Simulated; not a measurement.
**Gap series from Ir(100) / 4.75 Å vacuum / Ir(100)**

The current across several gaps between the same faces, first Ir(100) / 4.75 Å vacuum / Ir(100).

Main program and level: unnamed code; plane-wave DFT, LDA, PAW files; density and current solved under bias between two reservoirs (Landauer), atoms on ideal sites; PAW set soft_1.

Report form: the programs' logs are mostly left out.

### Step 1. Set-up

The cell holds 26 atoms: 26 Ir. Cell: a = 2.715 Å, b = 2.715 Å, c = 64.823 Å, α = 90.0°, β = 90.0°, γ = 90.0°. It derives from Ir. Regions: left lead, 13 atoms (13 Ir); right lead, 13 atoms (13 Ir). Vacuum lies along c.

### Step 2. Gap of 4.75 Å

The density is solved on a 7×7 mesh with one point along the slab's normal, since vacuum closes the cell; the transmission takes a finer 20×20 mesh, because tunnelling weighs small parts of the zone. The current is taken at 300 K, and the energy step of 0.036 eV resolves that Fermi function; the density is filled with the wider smearing of 0.1 eV, which the coarser mesh needs. The outer part of each lead acts as a reservoir.

input.yaml reads:

```yaml
crystal:
  lattice:
    - [2.7148657757, 0.0, 0.0]
    - [0.0, 2.7148657757, 0.0]
    - [0.0, 0.0, 64.8228]
  atoms:
    - { symbol: Ir, position: [0.0, 0.0, 0.107986696] }
    - { symbol: Ir, position: [0.5, 0.5, 0.1376012761] }
    - { symbol: Ir, position: [0.0, 0.0, 0.1672158561] }
    - { symbol: Ir, position: [0.5, 0.5, 0.1968304362] }
    - { symbol: Ir, position: [0.0, 0.0, 0.2264450163] }
    - { symbol: Ir, position: [0.5, 0.5, 0.2560595963] }
    - { symbol: Ir, position: [0.0, 0.0, 0.2856741764] }
    - { symbol: Ir, position: [0.5, 0.5, 0.3152887564] }
[... 14 atom lines left out ...]
    - { symbol: Ir, position: [0.5, 0.5, 0.8031695638] }
    - { symbol: Ir, position: [0.0, 0.0, 0.8327841439] }
    - { symbol: Ir, position: [0.5, 0.5, 0.8623987239] }
    - { symbol: Ir, position: [0.0, 0.0, 0.892013304] }
kpoints:
  mp_grid: { grid: [7, 7, 1] }
hamiltonian:
  xc: lda
  pseudopotentials: { kind: paw, paw: { folder: soft_1 }, xc_functional: pbe }
scf:
  occupations: { method: fermi_dirac, width: 0.1 }
  max_iter: 80
output:
  current_voltage:
    leads: [[5, 7], [18, 20]]
    bias: [0.6]
    kmesh: [20, 20]
    de: 0.036
    electrode_ends: [12, 13]
  write_potential: true
  write_density: true
  volumetric_format: npy
  elf: true
```

Run with:

```
$ dft run input.yaml --threads 4 --pin off --max-ram 15360MiB --backend cpu --events-out ev --progress --plain --runs-dir out
```

The job ended after 10 min (4 threads of Arm Neoverse V1, shared host; peak memory 4.4 GiB; 32 min of CPU time).

This step gave:

- free energy: -303272.6034 eV
- energy at zero smearing: -303272.2335 eV
- Fermi energy: 18.18 eV
- conductance at 0 V: 2.02e14 S/m²
- conductance at 0 V per cell: 0.1923 G₀
- current at 0.6 V: 6.91e-6 A
- voltage drop at 0.6 V: 0.5521 V
- cell area: 7.370 Å²
- I/V at the lowest positive bias, per cell: 0.1487 G₀

Cell area 7.370 Å². Table of current through one cell, I by bias:

| bias (V) | current through one cell, I (μA) |
| --- | --- |
| 0.000 | 0 |
| 0.600 | 6.91 |

Curves for up to five of the biases; the window between the two Fermi levels is ±V/2. Table of transmission per spin, zone mean by energy, zero at the mean Fermi level; read off at these points:

| energy (eV) | 0 V | 0.6 V |
| --- | --- | --- |
| -0.576 | - | 0.157 |
| -0.504 | - | 0.182 |
| -0.468 | - | 0.172 |
| -0.396 | - | 0.154 |
| -0.360 | - | 0.157 |
| -0.288 | 0.216 | 0.176 |
| -0.252 | 0.220 | 0.162 |
| -0.180 | 0.195 | 0.155 |
| -0.144 | 0.195 | 0.155 |
| -0.072 | 0.212 | 0.162 |
| -0.036 | 0.204 | 0.154 |
| 0.000 | 0.193 | 0.151 |
| 0.036 | 0.180 | 0.145 |
| 0.072 | 0.175 | 0.148 |
| 0.108 | 0.181 | 0.136 |
| 0.144 | 0.175 | 0.138 |
| 0.180 | 0.178 | 0.146 |
| 0.252 | 0.176 | 0.132 |
| 0.288 | 0.163 | 0.130 |
| 0.360 | - | 0.125 |
| 0.396 | - | 0.126 |
| 0.468 | - | 0.122 |
| 0.504 | - | 0.114 |
| 0.576 | - | 0.0963 |

The open channels of the leads at 0 V, zone mean by energy, zero at the Fermi level:

| energy (eV) | channels left | channels right |
| --- | --- | --- |
| -0.288 | 1.91 | 1.91 |
| -0.252 | 1.93 | 1.93 |
| -0.216 | 1.94 | 1.94 |
| -0.180 | 1.87 | 1.87 |
| -0.144 | 1.83 | 1.83 |
| -0.108 | 1.82 | 1.82 |
| -0.072 | 1.82 | 1.82 |
| -0.036 | 1.83 | 1.83 |
| 0.000 | 1.85 | 1.85 |
| 0.036 | 1.86 | 1.86 |
| 0.072 | 1.89 | 1.89 |
| 0.108 | 1.96 | 1.96 |
| 0.144 | 1.92 | 1.92 |
| 0.180 | 1.96 | 1.96 |
| 0.216 | 2.06 | 2.06 |
| 0.252 | 2.18 | 2.18 |
| 0.288 | 2.19 | 2.19 |

The Hartree potential energy less that at 0 V, planar mean, 0.6 V by z:

| z (Å) | Hartree potential energy less that at 0 V, planar mean, 0.6 V (eV) |
| --- | --- |
| 2.5 | 0.142 |
| 5.0 | 0.276 |
| 7.5 | 0.305 |
| 10.0 | 0.305 |
| 12.5 | 0.304 |
| 15.0 | 0.299 |
| 17.5 | 0.292 |
| 20.0 | 0.285 |
| 22.5 | 0.274 |
| 25.0 | 0.264 |
| 27.5 | 0.247 |
| 30.0 | 0.250 |
| 32.5 | -0.0466 |
| 35.0 | -0.273 |
| 37.5 | -0.271 |
| 40.0 | -0.275 |
| 42.5 | -0.278 |
| 45.0 | -0.274 |
| 47.5 | -0.279 |
| 50.0 | -0.286 |
| 52.5 | -0.290 |
| 55.0 | -0.292 |
| 57.5 | -0.293 |
| 60.0 | -0.261 |
| 62.5 | -0.128 |

Electrostatic potential energy in the ca plane at fractional y = 0.000, with atoms of Ir within 0.2 Å of it. With pseudopotentials it is smooth inside the atoms' cores, unlike the true potential.

Ten even steps from '0' (-56 eV) to '9' (24 eV), each cell a mean:
```
15899986100279999840004899996200269999999999
47999997422589999863237899998522589999999999
78999998766899999987678999999876899999999999
99998999988999989998889998999988999999999999
89999999888899999988889999999888899999999999
58999998644689999875457999998644689999999999
26899996200379999851015899997300379999999999
05899985100279999730004899996100169999999999
```
Columns run along c (16.0 Å, from fractional 0.72 to 0.97 of the cell; values clipped at the 3rd and 97th percentile), rows up along a (2.7 Å). Atoms in or near the plane, at fractional coordinates: Ir at (0.77, 0.00), Ir at (0.83, 0.00), Ir at (0.89, 0.00).

Valence density in the ca plane at fractional y = 0.000, with atoms of Ir within 0.2 Å of it. It is the smooth field of the valence electrons, not physical close to the nuclei.

Ten even steps from '0' (0.0 e/Å³) to '9' (9.6 e/Å³), each cell a mean:
```
51000001588300000027862000001488510000000000
20000000244100000013431000000244200000000000
00000000011000000000100000000011000000000000
00000000000000000000000000000000000000000000
00000000000000000000000000000000000000000000
10000000122100000002210000000122100000000000
41000001476200000025751000000366300000000000
72000001699410000038982000001599610000000000
```
Columns run along c (16.0 Å, from fractional 0.72 to 0.97 of the cell), rows up along a (2.7 Å). Atoms in or near the plane, at fractional coordinates: Ir at (0.77, 0.00), Ir at (0.83, 0.00), Ir at (0.89, 0.00).

ELF in the ca plane at fractional y = 0.000, with atoms of Ir within 0.2 Å of it. It is the smooth field of the valence electrons, not physical close to the nuclei.

Ten even steps from '0' (0.00) to '9' (0.60), each cell a mean:
```
97432346988953323589897432246988974310000000
75444445788644444457875443345788753210000000
44555554455445555445554455444456544210000000
54555555555555555555554555544456654310000000
44555554455445555544544555544445554210000000
64444444577544444446764444444577643210000000
86433346899854334479996433345899964310000000
97432347978963223599798432247987974320000000
```
Columns run along c (16.0 Å, from fractional 0.72 to 0.97 of the cell), rows up along a (2.7 Å). Atoms in or near the plane, at fractional coordinates: Ir at (0.77, 0.00), Ir at (0.83, 0.00), Ir at (0.89, 0.00).

I/V at 0.6 V is 0.1487 G0 per cell. The conductance at 0 V is 1.3 times that: the 0 V transmission averaged over ±0.3 eV is 0.19; the step from there to 0.15 is the change of the transmission under bias.

By hand: at 0.6 V the transmission averages 0.149 per spin between −V/2 and V/2, so I ≈ G0 T V = 7.748×10⁻⁵ S × 0.149 × 0.6 V = 6.9e-6 A, against 6.9e-6 A from the program's sum.

### Step 3. Gap of 6.5 Å, plane to plane

The gap changes to 6.5 Å.

The cell differs from the one that the last finished run ended in (c 64.823 → 66.573 Å).

input.yaml reads:

```yaml
crystal:
  lattice:
    - [2.7148657757, 0.0, 0.0]
    - [0.0, 2.7148657757, 0.0]
    - [0.0, 0.0, 66.5728]
  atoms:
    - { symbol: Ir, position: [0.0, 0.0, 0.1051480485] }
    - { symbol: Ir, position: [0.5, 0.5, 0.1339841497] }
    - { symbol: Ir, position: [0.0, 0.0, 0.1628202509] }
    - { symbol: Ir, position: [0.5, 0.5, 0.1916563521] }
    - { symbol: Ir, position: [0.0, 0.0, 0.2204924534] }
    - { symbol: Ir, position: [0.5, 0.5, 0.2493285546] }
    - { symbol: Ir, position: [0.0, 0.0, 0.2781646558] }
    - { symbol: Ir, position: [0.5, 0.5, 0.3070007571] }
[... 14 atom lines left out ...]
    - { symbol: Ir, position: [0.5, 0.5, 0.8083436479] }
    - { symbol: Ir, position: [0.0, 0.0, 0.8371797491] }
    - { symbol: Ir, position: [0.5, 0.5, 0.8660158503] }
    - { symbol: Ir, position: [0.0, 0.0, 0.8948519515] }
kpoints:
  mp_grid: { grid: [7, 7, 1] }
hamiltonian:
  xc: lda
  pseudopotentials: { kind: paw, paw: { folder: soft_1 }, xc_functional: pbe }
scf:
  occupations: { method: fermi_dirac, width: 0.1 }
  max_iter: 80
output:
  current_voltage:
    leads: [[5, 7], [18, 20]]
    bias: [0.6]
    kmesh: [20, 20]
    de: 0.036
    electrode_ends: [12, 13]
  write_potential: true
  write_density: true
  volumetric_format: npy
```

Wall time 9.6 min (4 threads); peak memory 4.1 GiB; 31 min of CPU time.

This step gave:

- free energy: -303272.5318 eV
- energy at zero smearing: -303272.1634 eV
- Fermi energy: 17.55 eV
- conductance at 0 V: 5.49e12 S/m²
- conductance at 0 V per cell: 0.005219 G₀
- current at 0.6 V: 2.02e-7 A
- voltage drop at 0.6 V: 0.5970 V
- I/V at the lowest positive bias, per cell: 0.004346 G₀

Cell area 7.370 Å². Table of current through one cell, I by bias:

| bias (V) | current through one cell, I (nA) |
| --- | --- |
| 0.000 | 0 |
| 0.600 | 202 |

I/V at 0.6 V is 0.004346 G0 per cell, against 0.1487 at 4.75 Å.

### Step 4. The sweep at 3.25 Å, gap 3.25 A, plane to plane

The electrodes are moved to 3.25 Å; the physical settings stay.

The cell differs from the one that the last finished run ended in (c 66.573 → 63.323 Å).

input.yaml, the sections that differ from step 3:

```yaml
crystal:
  lattice:
    - [2.7148657757, 0.0, 0.0]
    - [0.0, 2.7148657757, 0.0]
    - [0.0, 0.0, 63.3228]
  atoms:
    - { symbol: Ir, position: [0.0, 0.0, 0.1105447011] }
    - { symbol: Ir, position: [0.5, 0.5, 0.1408607958] }
    - { symbol: Ir, position: [0.0, 0.0, 0.1711768905] }
    - { symbol: Ir, position: [0.5, 0.5, 0.2014929851] }
    - { symbol: Ir, position: [0.0, 0.0, 0.2318090798] }
    - { symbol: Ir, position: [0.5, 0.5, 0.2621251745] }
    - { symbol: Ir, position: [0.0, 0.0, 0.2924412692] }
    - { symbol: Ir, position: [0.5, 0.5, 0.3227573639] }
[... 14 atom lines left out ...]
    - { symbol: Ir, position: [0.5, 0.5, 0.7985070149] }
    - { symbol: Ir, position: [0.0, 0.0, 0.8288231095] }
    - { symbol: Ir, position: [0.5, 0.5, 0.8591392042] }
    - { symbol: Ir, position: [0.0, 0.0, 0.8894552989] }
# kpoints, hamiltonian, scf, output: as in step 3
```

Run time: 9 min. Hardware: 4 threads; peak memory 3.9 GiB; 29 min of CPU time.

Numbers from this step:

| Item | Value |
| --- | --- |
| free energy | -303273.5327 eV |
| energy at zero smearing | -303273.1549 eV |
| Fermi energy | 18.75 eV |
| conductance at 0 V | 6.91e14 S/m² |
| conductance at 0 V per cell | 0.6571 G₀ |
| current at 0.6 V | 2.71e-5 A |
| voltage drop at 0.6 V | 0.4024 V |
| I/V at the lowest positive bias, per cell | 0.5823 G₀ |

Cell area 7.370 Å². The current through one cell, I by bias:

| bias (V) | current through one cell, I (μA) |
| --- | --- |
| 0.000 | 0 |
| 0.600 | 27.1 |

I/V at 0.6 V is 0.5823 G0 per cell, against 0.004346 at 6.5 Å.

By hand for the two widest gaps: β = ln(0.149/0.00435) / (6.5 − 4.75) Å = 2.02 Å⁻¹, and ħ²β²/8m = 0.9525 eV Å² × β² = 3.88 eV.

### Step 5. Cost and result by level

Times are for 4 threads of Arm Neoverse V1, shared host. The series side by side:

| no. | gap (A, plane to plane) | I/V at the lowest positive bias, per cell (G₀) | current at 0.6 V (A) | time | memory (GiB) |
| --- | --- | --- | --- | --- | --- |
| 1 | 3.25 | 0.5823 | 2.71e-5 | 9 min | 3.9 |
| 2 | 4.75 | 0.1487 | 6.91e-6 | 10 min | 4.4 |
| 3 | 6.5 | 0.004346 | 2.02e-7 | 9.6 min | 4.1 |

The runs together. Table of transmission per spin at 0 V, zone mean by energy, zero at the Fermi level:

| energy (eV) | 3.25 | 4.75 | 6.5 |
| --- | --- | --- | --- |
| -0.288 | 0.578 | 0.216 | 0.00824 |
| -0.252 | 0.589 | 0.220 | 0.00775 |
| -0.216 | 0.575 | 0.217 | 0.00849 |
| -0.180 | 0.600 | 0.195 | 0.0240 |
| -0.144 | 0.646 | 0.195 | 0.00484 |
| -0.108 | 0.659 | 0.198 | 0.00434 |
| -0.072 | 0.651 | 0.212 | 0.00453 |
| -0.036 | 0.652 | 0.204 | 0.00382 |
| 0.000 | 0.664 | 0.193 | 0.00423 |
| 0.036 | 0.670 | 0.180 | 0.00344 |
| 0.072 | 0.664 | 0.175 | 0.00301 |
| 0.108 | 0.685 | 0.181 | 0.00755 |
| 0.144 | 0.703 | 0.175 | 0.00822 |
| 0.180 | 0.711 | 0.178 | 0.00801 |
| 0.216 | 0.745 | 0.162 | 0.00584 |
| 0.252 | 0.769 | 0.176 | 0.00435 |
| 0.288 | 0.801 | 0.163 | 0.0177 |

### Step 6. Summary of results

| Item | Value |
| --- | --- |
| I/V at 0.6 V, gap 3.25 Å | 0.5823 G0 per cell |
| I/V at 0.6 V, gap 4.75 Å | 0.1487 G0 per cell |
| I/V at 0.6 V, gap 6.5 Å | 0.004346 G0 per cell |
| decay constant β over all gaps | 1.52 Å⁻¹ |
| decay constant β between the two widest gaps | 2.02 Å⁻¹ |
| apparent barrier ħ²β²/8m from the widest gaps | 3.88 eV |

Between the two widest gaps the current (at 0.6 V) falls by a factor of 7.5 per ångström (β = 2.0 Å⁻¹), an apparent barrier of 3.9 eV. The gaps are counted from plane to plane of nuclei. Over all gaps β is 1.5 Å⁻¹, lower, since the current saturates towards contact (0.58 G0 per cell at 3.25 Å). An apparent barrier under the work function is expected while the two surface potentials overlap. The conductance at 0 V is 1.3 times I/V at 4.75 Å. At 4.75 Å the 0 V transmission averaged over ±0.3 eV is 0.19; the step from there to 0.15 is the change of the transmission under bias. The decay is taken from the current. At 0.6 V the share of the bias that falls between the cuts in the two leads rises from 67 % at 3.25 Å to 99.5 % at 6.5 Å. On every other k-point the current at 3.25 Å differs by up to 3.8 % (at 0.6 V), a sign, though no proof, that the mesh serves. Spin-orbit coupling is left out, which matters for Ir.

[Logs are printed without paths, hosts, clocks, repeated set-up lines and the standing remarks that a program may print on its own settings, such as how far it seeks lower states.]

[Hosts, paths, dates, database ids (printed as entryN), source tags and the programs' standing remarks are cut or masked in the printed files.]
